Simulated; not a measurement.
# KCaF3 (model cell, started as cubic perovskite with Ca in the octahedra): a soft mode frozen in, part 2 of 3

Which phase does KCaF3 (model cell, started as cubic perovskite with Ca in the octahedra) fall into along its unstable mode, and how much energy does it gain?

DFT LDA, scalar-relativistic, plane waves, PAW.

So far, highest frequency on the path or at a solved wavevector (cm⁻¹): step 2 (the dispersion) 556. Also lowest frequency on the path (cm⁻¹): step 2 -113.

The structure was built from a prototype and need not be the compound's stable phase.

## Step 4: The mode frozen in, largest atomic shift 0.6 Å

The atoms are moved along the unstable eigenvector, the largest shift by 0.6 Å, with the cell fixed.

input.yaml

```yaml
crystal:
  lattice:
    - [4.3207109843, 4.3207109843, 0.0]
    - [4.3207109843, 0.0, 4.3207109843]
    - [4.3207109843, 0.0, -4.3207109843]
  atoms:
    - { symbol: K, position: [0.0, 0.0, 0.0] }
    - { symbol: K, position: [0.0, 0.5, 0.5] }
    - { symbol: Ca, position: [0.5, 0.25, 0.75] }
    - { symbol: Ca, position: [0.5, 0.75, 0.25] }
    - { symbol: F, position: [0.4018068854, 0.5981931146, 0.5981931146] }
    - { symbol: F, position: [0.5981931146, -0.0981931146, -0.0981931146] }
    - { symbol: F, position: [0.0, 0.0490965573, 0.4509034427] }
    - { symbol: F, position: [0.0, 0.4509034427, 0.0490965573] }
    - { symbol: F, position: [0.5, 0.0490965573, 0.4509034427] }
    - { symbol: F, position: [0.5, 0.4509034427, 0.0490965573] }
kpoints:
  mp_grid: { grid: [6, 6, 6] }
hamiltonian:
  xc: lda
scf:
  occupations: { method: gaussian, width: 0.02 }
output:
  forces: true
  stress: true
  eigenvalues: true
```

Started as:

```bash
$ dft run input.yaml --threads 4 --pin off --max-ram 14336MiB --backend cpu --events-out ev --progress --plain --runs-dir out
```

Numbers of over 12 decimals in the logs are rounded to 6 here.

The log of the run:

```text
[...]
Crystal: 10 atoms, lattice volume = 161.323 Å³
Basis set: ecut = 420 eV, 3143 PW (Γ)
Bands: 50, of which v1, the nominal top of the filled ones, is band 40 counted from 1 (39 counted from 0)
Symmetry: 8 space group operations
[...]
k-points: 46 of 216
[...]
k-point 0: bands = [... 36 lower, 1.2774, 1.2909, 1.3327, 1.3631, 7.9350, 10.3826, 10.5439, 10.6254, ... 5 higher]
  k-point 1: bands = [... 36 lower, 1.2617, 1.2784, 1.3023, 1.3452, 8.2233, 10.4869, 10.5963, 10.6581, ... 5 higher]
  k-point 2: bands = [... 36 lower, 1.1901, 1.2729, 1.3098, 1.3126, 8.9676, 10.6634, 10.7493, 10.7502, ... 5 higher]
  k-point 45: bands = [... 36 lower, 1.1182, 1.1563, 1.2285, 1.3250, 10.3180, 10.6088, 10.7646, 10.8161, ... 5 higher]
[key lines of the parts left out:]
SCF converged after 7 iterations
Free energy (F): -11318.523954 eV
Fermi energy:    4.670514 eV
P = ⅓ Tr σ = -2.0488 GPa (-20.488 kbar)
```

It took 5 s on 4 threads of Arm Neoverse V1, shared host; peak memory 0.63 GiB; 19 s of CPU time.

Numbers from this step:

```yaml
pressure: -2.049 GPa
gap_on_the_k_mesh: 6.529 eV
energy_from_the_undistorted_cell: -26.95 meV/atom
```

The energy, extrapolated to zero smearing, is -26.95 meV/atom against the undistorted cell.

The run ends at a pressure of -2.05 GPa, with forces up to 0.36 eV/Å.

## Step 5: Energy along the mode, all amplitudes (two of the runs are shown above)

An imaginary frequency means negative curvature, so the energy should fall and then rise again as anharmonic terms take over.

This step gave:

```
depth at the lowest point sampled  : 26.95 meV/atom
largest atomic shift at that point : 0.6 Å
```

The energy from the parent by largest atomic shift:

| largest atomic shift (Å) | energy from the parent (meV/atom) |
| --- | --- |
| 0.000 | 0 |
| 0.040 | -0.283 |
| 0.080 | -1.12 |
| 0.140 | -3.36 |
| 0.220 | -7.90 |
| 0.320 | -15.1 |
| 0.450 | -24.1 |
| 0.600 | -27.0 |

Displacement at unit largest shift by atom:

| atom | x (Å) | y (Å) | z (Å) | size |
| --- | --- | --- | --- | --- |
| K1 | 0.000 | 0.000 | 0.000 | 0.000 |
| K2 | 0.000 | 0.000 | 0.000 | 0.000 |
| Ca3 | 0.000 | 0.000 | 0.000 | 0.000 |
| Ca4 | 0.000 | 0.000 | 0.000 | 0.000 |
| F5 | 0.707 | -0.707 | 0.000 | 1.000 |
| F6 | -0.707 | 0.707 | 0.000 | 1.000 |
| F7 | 0.000 | 0.000 | 0.707 | 0.707 |
| F8 | 0.000 | 0.000 | -0.707 | 0.707 |
| F9 | 0.000 | 0.000 | 0.707 | 0.707 |
| F10 | 0.000 | 0.000 | -0.707 | 0.707 |

The lowest of the steps tried is the last one, at 0.6 Å, 27.0 meV/atom below the parent; the bottom of the well need not coincide with a step.

## Step 6: Relaxation from the frozen mode

Starting from the lowest point found, all atoms and the cell are let go, so that strain and other modes of the same symmetry can join in.

input.yaml: that of step 4 with these lines changed.

```diff
@@ -21,3 +21,3 @@
 scf:
-  occupations: { method: gaussian, width: 0.02 }
+  occupations: { method: fixed }
 output:
@@ -26 +26,6 @@
   eigenvalues: true
+relax:
+  adjacent_minimum: "off"
+  f_tol: 0.002
+  max_steps: 120
+  cell: { stress_tol: 0.03 }
```

The log of the run:

```text
[...]
Crystal: 10 atoms, lattice volume = 161.323 Å³
Basis set: ecut = 420 eV, 3143 PW (Γ)
Bands: 50, of which v1, the nominal top of the filled ones, is band 40 counted from 1 (39 counted from 0)
Symmetry: 8 space group operations
[...]
k-points: 46 of 216
[...]
SCF iter   1: F=—  HF=-11318.626028 eV  |F-HF|=—  |Δ(HF+E_count)|=         —  Δρ=1.76e-2  dr2=3.64e-1  ethr=1.77e-3  ⟨swp⟩=5.9  Hψ=8278  notcnv=0  defer=329
[...]
SCF iter   7: F=-11318.523954 eV  HF=-11318.523954 eV  |F-HF|=3.25e-9  |Δ(HF+E_count)|=   3.17e-7  Δρ=4.92e-6  dr2=3.74e-8  ethr=1.25e-10  ⟨swp⟩=11.9  Hψ=13752  notcnv=0
SCF 1 converged in 7 iterations: F = -11318.523954 eV  dr2 = 3.74e-8
[...]
relax step   1: F+E_penalty+E_count = -11318.52395444 eV  Δ(F+E_penalty+E_count) = +0.000e0 eV  max|allowed force component| = 2.576e-1 eV/Å  Δτ_max = 0.0000 Å  P = -2.049 GPa  Ω = 161.323 Å³  (7 SCF iters, dr2 threshold 1.00e-7 eV, accepted)
Crystal: 10 atoms, lattice volume = 155.167 Å³
Basis set: ecut = 420 eV, 3043 PW (Γ)
[...]
iter 1 solved again at ethr=3.28e-4 eV; its pass at ethr=3.10e-3 eV (dr2=2.62e-1 eV) is discarded
[...]
SCF iter   7: F=-11318.630532 eV  HF=-11318.630532 eV  |F-HF|=2.47e-8  |Δ(HF+E_count)|=   2.73e-6  Δρ=1.78e-5  dr2=3.66e-7  ethr=1.25e-9  ⟨swp⟩=10.0  Hψ=12877  notcnv=0
SCF 2 converged in 7 iterations: F = -11318.630532 eV  dr2 = 3.66e-7
relax step   2: F+E_penalty+E_count = -11318.63053151 eV  Δ(F+E_penalty+E_count) = -1.066e-1 eV  max|allowed force component| = 1.076e-1 eV/Å  Δτ_max = 0.1304 Å  P = +0.269 GPa  Ω = 155.167 Å³  energy of the carried Pulay correction = +2.477e-2 eV  (7 SCF iters, dr2 threshold 1.00e-6 eV, accepted)
Crystal: 10 atoms, lattice volume = 154.895 Å³
Basis set: ecut = 420 eV, 3019 PW (Γ)
[...]
SCF iter   6: F=-11318.643035 eV  HF=-11318.643035 eV  |F-HF|=2.52e-7  |Δ(HF+E_count)|=   5.33e-7  Δρ=2.13e-5  dr2=5.20e-7  ethr=9.04e-10  ⟨swp⟩=11.4  Hψ=12039  notcnv=0
SCF 3 converged in 6 iterations: F = -11318.643035 eV  dr2 = 5.20e-7
relax step   3: F+E_penalty+E_count = -11318.64303513 eV  Δ(F+E_penalty+E_count) = -1.250e-2 eV  max|allowed force component| = 2.845e-2 eV/Å  Δτ_max = 0.0487 Å  P = +0.327 GPa  Ω = 154.895 Å³  energy of the carried Pulay correction = +2.589e-2 eV  (6 SCF iters, dr2 threshold 7.23e-7 eV, accepted)
[...]
relax step   4: F+E_penalty+E_count = -11318.64163712 eV  Δ(F+E_penalty+E_count) = +1.398e-3 eV  max|allowed force component| = 4.080e-3 eV/Å  Δτ_max = 0.0106 Å  P = -0.008 GPa  Ω = 155.687 Å³  energy of the carried Pulay correction = +2.264e-2 eV  (5 SCF iters, dr2 threshold 5.07e-7 eV, accepted)
[...]
relax step   5: F+E_penalty+E_count = -11318.64189383 eV  Δ(F+E_penalty+E_count) = -2.567e-4 eV  max|allowed force component| = 1.424e-3 eV/Å  Δτ_max = 0.0022 Å  P = +0.012 GPa  Ω = 155.635 Å³  energy of the carried Pulay correction = +2.285e-2 eV  (6 SCF iters, dr2 threshold 1.56e-8 eV, accepted)
[...]
relax step   6: F+E_penalty+E_count = -11318.62401839 eV  Δ(F+E_penalty+E_count) = +1.788e-2 eV  max|allowed force component| = 1.472e-3 eV/Å  Δτ_max = 0.0000 Å  P = -0.221 GPa  Ω = 155.635 Å³  stress off target by 2.85e-1 GPa  SCF on the basis re-selected at this cell (its energy is not comparable with the rows above)  (7 SCF iters)
[...]
relax step   7: F+E_penalty+E_count = -11318.62668507 eV  Δ(F+E_penalty+E_count) = -2.667e-3 eV  max|allowed force component| = 9.459e-4 eV/Å  Δτ_max = 0.0035 Å  P = +0.003 GPa  Ω = 155.080 Å³  energy of the carried Pulay correction = +2.221e-3 eV  (5 SCF iters, dr2 threshold 2.03e-7 eV, accepted)
[...]
relax step   8: F+E_penalty+E_count = -11318.62441497 eV  Δ(F+E_penalty+E_count) = +2.270e-3 eV  max|allowed force component| = 9.430e-4 eV/Å  Δτ_max = 0.0000 Å  P = -0.012 GPa  Ω = 155.080 Å³  stress off target by 3.51e-2 GPa  SCF on the basis re-selected at this cell (its energy is not comparable with the rows above)  (5 SCF iters)
[...]
relax step   9: F+E_penalty+E_count = -11318.62459575 eV  Δ(F+E_penalty+E_count) = -1.808e-4 eV  max|allowed force component| = 8.630e-5 eV/Å  Δτ_max = 0.0006 Å  P = -0.002 GPa  Ω = 155.038 Å³  energy of the carried Pulay correction = +1.690e-4 eV  (5 SCF iters, dr2 threshold 3.09e-9 eV, accepted)
[...]
SCF iter   4: F=-11318.624466 eV  HF=-11318.624466 eV  |F-HF|=1.82e-12  |Δ(HF+E_count)|=  4.00e-10  Δρ=1.46e-7  dr2=2.98e-11  ethr=1.00e-12  ⟨swp⟩=12.3  Hψ=14181  notcnv=0
SCF 10 converged in 4 iterations: F = -11318.624466 eV  dr2 = 2.98e-11
relax step  10: F+E_penalty+E_count = -11318.62446574 eV  Δ(F+E_penalty+E_count) = +1.300e-4 eV  max|allowed force component| = 8.245e-5 eV/Å  Δτ_max = 0.0000 Å  P = -0.002 GPa  Ω = 155.038 Å³  stress off target by 7.14e-3 GPa  SCF on the basis re-selected at this cell (its energy is not comparable with the rows above)  (4 SCF iters)
[...]
SCF converged after 4 iterations
Free energy (F): -11318.624466 eV
[...]
Internal energy: -11318.624466 eV  (E = F + TS)
E sigma→0 (E₀):  -11318.624466 eV
Fermi energy:    1.680645 eV
[...]
--- Forces (eV/Å), atoms counted from 1 ---
  atom   1  K      0.00008245    -0.00008245     0.00000000
  atom   2  K     -0.00008245     0.00008245     0.00000000
  atom   3  Ca    -0.00000000     0.00000000    -0.00000000
  atom   4  Ca    -0.00000000     0.00000000     0.00000000
  atom   5  F     -0.00004809     0.00004809     0.00000000
  atom   6  F      0.00004809    -0.00004809     0.00000000
  atom   7  F      0.00000000     0.00000000     0.00002650
  atom   8  F      0.00000000     0.00000000    -0.00002650
  atom   9  F      0.00000000     0.00000000     0.00002650
  atom  10  F      0.00000000     0.00000000    -0.00002650
  max |Σ_I F_I| component: 1.36e-20 eV/Å
--- Stress (GPa, compression-positive) ---
       -0.002390      -0.004754       0.000000
       -0.004754      -0.002390       0.000000
        0.000000       0.000000      -0.002055
  P = ⅓ Tr σ = -0.0023 GPa (-0.023 kbar)
--- Band table (eV; the first three rows and the last of 46) ---
  k-point 0: bands = [... 36 lower, 1.5961, 1.5978, 1.6548, 1.6718, 8.4626, 10.8016, 10.9360, 11.1234, ... 6 higher]
  k-point 1: bands = [... 36 lower, 1.5652, 1.6004, 1.6216, 1.6238, 8.7561, 10.9088, 11.0030, 11.1544, ... 6 higher]
  k-point 2: bands = [... 36 lower, 1.5362, 1.5423, 1.6225, 1.6461, 9.5057, 11.0982, 11.1559, 11.2363, ... 6 higher]
  k-point 45: bands = [... 36 lower, 1.4471, 1.4768, 1.5707, 1.6414, 10.8176, 11.1093, 11.1589, 11.2439, ... 6 higher]
--- Relaxed structure (7 steps of the walk, 7 accepted, 3 SCFs on fresh bases) ---
  F+E_penalty+E_count = -11318.62446574 eV   max|allowed force component| = 8.245e-5 eV/Å   (the final SCF, on the basis selected at the relaxed cell)
  cell:  # Å, volume = 155.0381 Å³
    - [4.261504, 4.261504, 0.0]
    - [4.279316, -0.017812, 4.233185]
    - [4.279316, -0.017812, -4.233185]
  atoms:
    - { symbol: K, position: [-0.017149, 0.017149, 0.017149] }
    - { symbol: K, position: [0.017149, 0.482851, 0.482851] }
    - { symbol: Ca, position: [0.5, 0.250000, 0.750000] }
    - { symbol: Ca, position: [0.5, 0.750000, 0.250000] }
    - { symbol: F, position: [0.401506, 0.598494, 0.598494] }
    - { symbol: F, position: [0.598494, -0.098494, -0.098494] }
    - { symbol: F, position: [4.336808689942018e-19, 0.055887, 0.444113] }
    - { symbol: F, position: [4.336808689942018e-19, 0.444113, 0.055887] }
    - { symbol: F, position: [0.5, 0.055887, 0.444113] }
    - { symbol: F, position: [0.5, 0.444113, 0.055887] }
```

Run time: 53 s. Hardware: 4 threads; peak memory 0.66 GiB; 3.4 min of CPU time.

Relaxation path:

| step | energy less that of the first step (eV) | largest force component (eV/Å) | pressure (GPa) | volume (Å³) |
| --- | --- | --- | --- | --- |
| 1 | 0.0000 | 0.2576 | -2.05 | 161.32 |
| 2 | -0.1066 | 0.1076 | 0.27 | 155.17 |
| 3 | -0.1191 | 0.0285 | 0.33 | 154.90 |
| 4 | -0.1177 | 0.0041 | -0.01 | 155.69 |
| 5 | -0.1179 | 0.0014 | 0.01 | 155.63 |
| 6* | -0.1001 | 0.0015 | -0.22 | 155.63 |
| 7 | -0.1027 | 0.0009 | 0.00 | 155.08 |
| 8* | -0.1005 | 0.0009 | -0.01 | 155.08 |
| 9 | -0.1006 | 0.0001 | 0.00 | 155.04 |
| 10* | -0.1005 | 0.0001 | 0.00 | 155.04 |

Relaxation steps marked * repeat the geometry before them on a plane-wave basis chosen anew for their cell, so energy and pressure can jump there.

The run keeps the 8 symmetry operations that it works with, so distortions that break them were not tested.

| conventional cell, symmetrised | before | after | change |
| --- | --- | --- | --- |
| a (Å) | 6.110 | 6.027 | -1.4 % |
| b (Å) | 8.641 | 8.466 | -2.0 % |
| c (Å) | 6.110 | 6.077 | -0.5 % |
| volume (Å³/atom) | 16.13 | 15.50 | -3.9 % |

The atoms that moved most (Å, as changes of fractional coordinates times the final cell):

| atom | dx | dy | dz | length |
| --- | --- | --- | --- | --- |
| K1 | 0.074 | -0.074 | 0.000 | 0.104 |
| K2 | -0.074 | 0.074 | 0.000 | 0.104 |
| F9 | 0.000 | 0.000 | 0.057 | 0.057 |
| F7 | 0.000 | 0.000 | 0.057 | 0.057 |
| F8 | 0.000 | 0.000 | -0.057 | 0.057 |
| F10 | 0.000 | 0.000 | -0.057 | 0.057 |

This step gave:

| Item | Value |
| --- | --- |
| pressure | -0.002278 GPa |
| gap on the k-mesh | 6.782 eV |
| volume per atom | 15.50 Å³ |

The distorted start has space group Imma; the relaxation ends in Imma.

## Step 7: The new phase in its own primitive cell

The relaxed structure is symmetrised, reduced to its primitive cell and relaxed tightly, as its phonons need.

input.yaml

```yaml
crystal:
  lattice:
    - [-3.0133384422, 4.2331847667, 3.0385289803]
    - [3.0133384422, -4.2331847667, 3.0385289803]
    - [3.0133384422, 4.2331847667, -3.0385289803]
  atoms:
    - { symbol: K, position: [0.7671487624, 0.0171487624, 0.75] }
    - { symbol: K, position: [0.2328512376, 0.9828512376, 0.25] }
    - { symbol: Ca, position: [0.5, 0.5, 0.0] }
    - { symbol: Ca, position: [0.0, 0.5, 0.5] }
    - { symbol: F, position: [0.3484940691, 0.5984940691, 0.75] }
    - { symbol: F, position: [0.6515059309, 0.4015059309, 0.25] }
    - { symbol: F, position: [0.1941128818, 0.0, 0.6941128818] }
    - { symbol: F, position: [0.8058871182, 0.0, 0.3058871182] }
    - { symbol: F, position: [0.1941128818, 0.5, 0.1941128818] }
    - { symbol: F, position: [0.8058871182, 0.5, 0.8058871182] }
kpoints:
  mp_grid: { grid: [6, 6, 6] }
hamiltonian:
  xc: lda
scf:
  occupations: { method: fixed }
output:
  forces: true
  stress: true
  eigenvalues: true
relax:
  adjacent_minimum: "off"
  f_tol: 0.001
  max_steps: 60
  cell: { stress_tol: 0.01 }
```

The log of the run:

```text
[...]
Crystal: 10 atoms, lattice volume = 155.038 Å³
Basis set: ecut = 420 eV, 3027 PW (Γ)
Bands: 50, of which v1, the nominal top of the filled ones, is band 40 counted from 1 (39 counted from 0)
Symmetry: 8 space group operations
[...]
k-points: 46 of 216
[...]
- { symbol: Ca, position: [0.5, 0.5, 0.0] }
    - { symbol: Ca, position: [0.0, 0.5, 0.5] }
    - { symbol: F, position: [0.3484940691, 0.5984940691, 0.75] }
    - { symbol: F, position: [0.6515059309, 0.401506, 0.25] }
    - { symbol: F, position: [0.194113, 5.551115123125783e-17, 0.6941128818] }
    - { symbol: F, position: [0.8058871182, 0.0, 0.3058871182] }
    - { symbol: F, position: [0.194113, 0.5, 0.194113] }
    - { symbol: F, position: [0.8058871182, 0.500000, 0.8058871182] }
[key lines of the parts left out:]
SCF converged after 6 iterations
Free energy (F): -11318.624466 eV
Fermi energy:    1.680643 eV
P = ⅓ Tr σ = -0.0023 GPa (-0.023 kbar)
```

The job ended after 12 s (4 threads; peak memory 0.64 GiB).

Little changed from the start: no atom moved by 0.005 Å and no cell edge by 0.1 %.

Numbers from this step:

| Property | Result |
| --- | --- |
| pressure | -0.002282 GPa |
| direct gap on mesh | 6.791 eV |

The largest force component left is 0.12 meV/Å and the pressure is -0.002 GPa, within the tolerances set. The cell now holds 15.50 Å³/atom.

(Part 2 of 3 ends here.)

[Logs are printed without paths, hosts, clocks, repeated set-up lines and the standing remarks that a program may print on its own settings, such as how far it seeks lower states.]

[Hosts, paths, dates, database ids (printed as entryN), source tags and the programs' standing remarks are cut or masked in the printed files.]
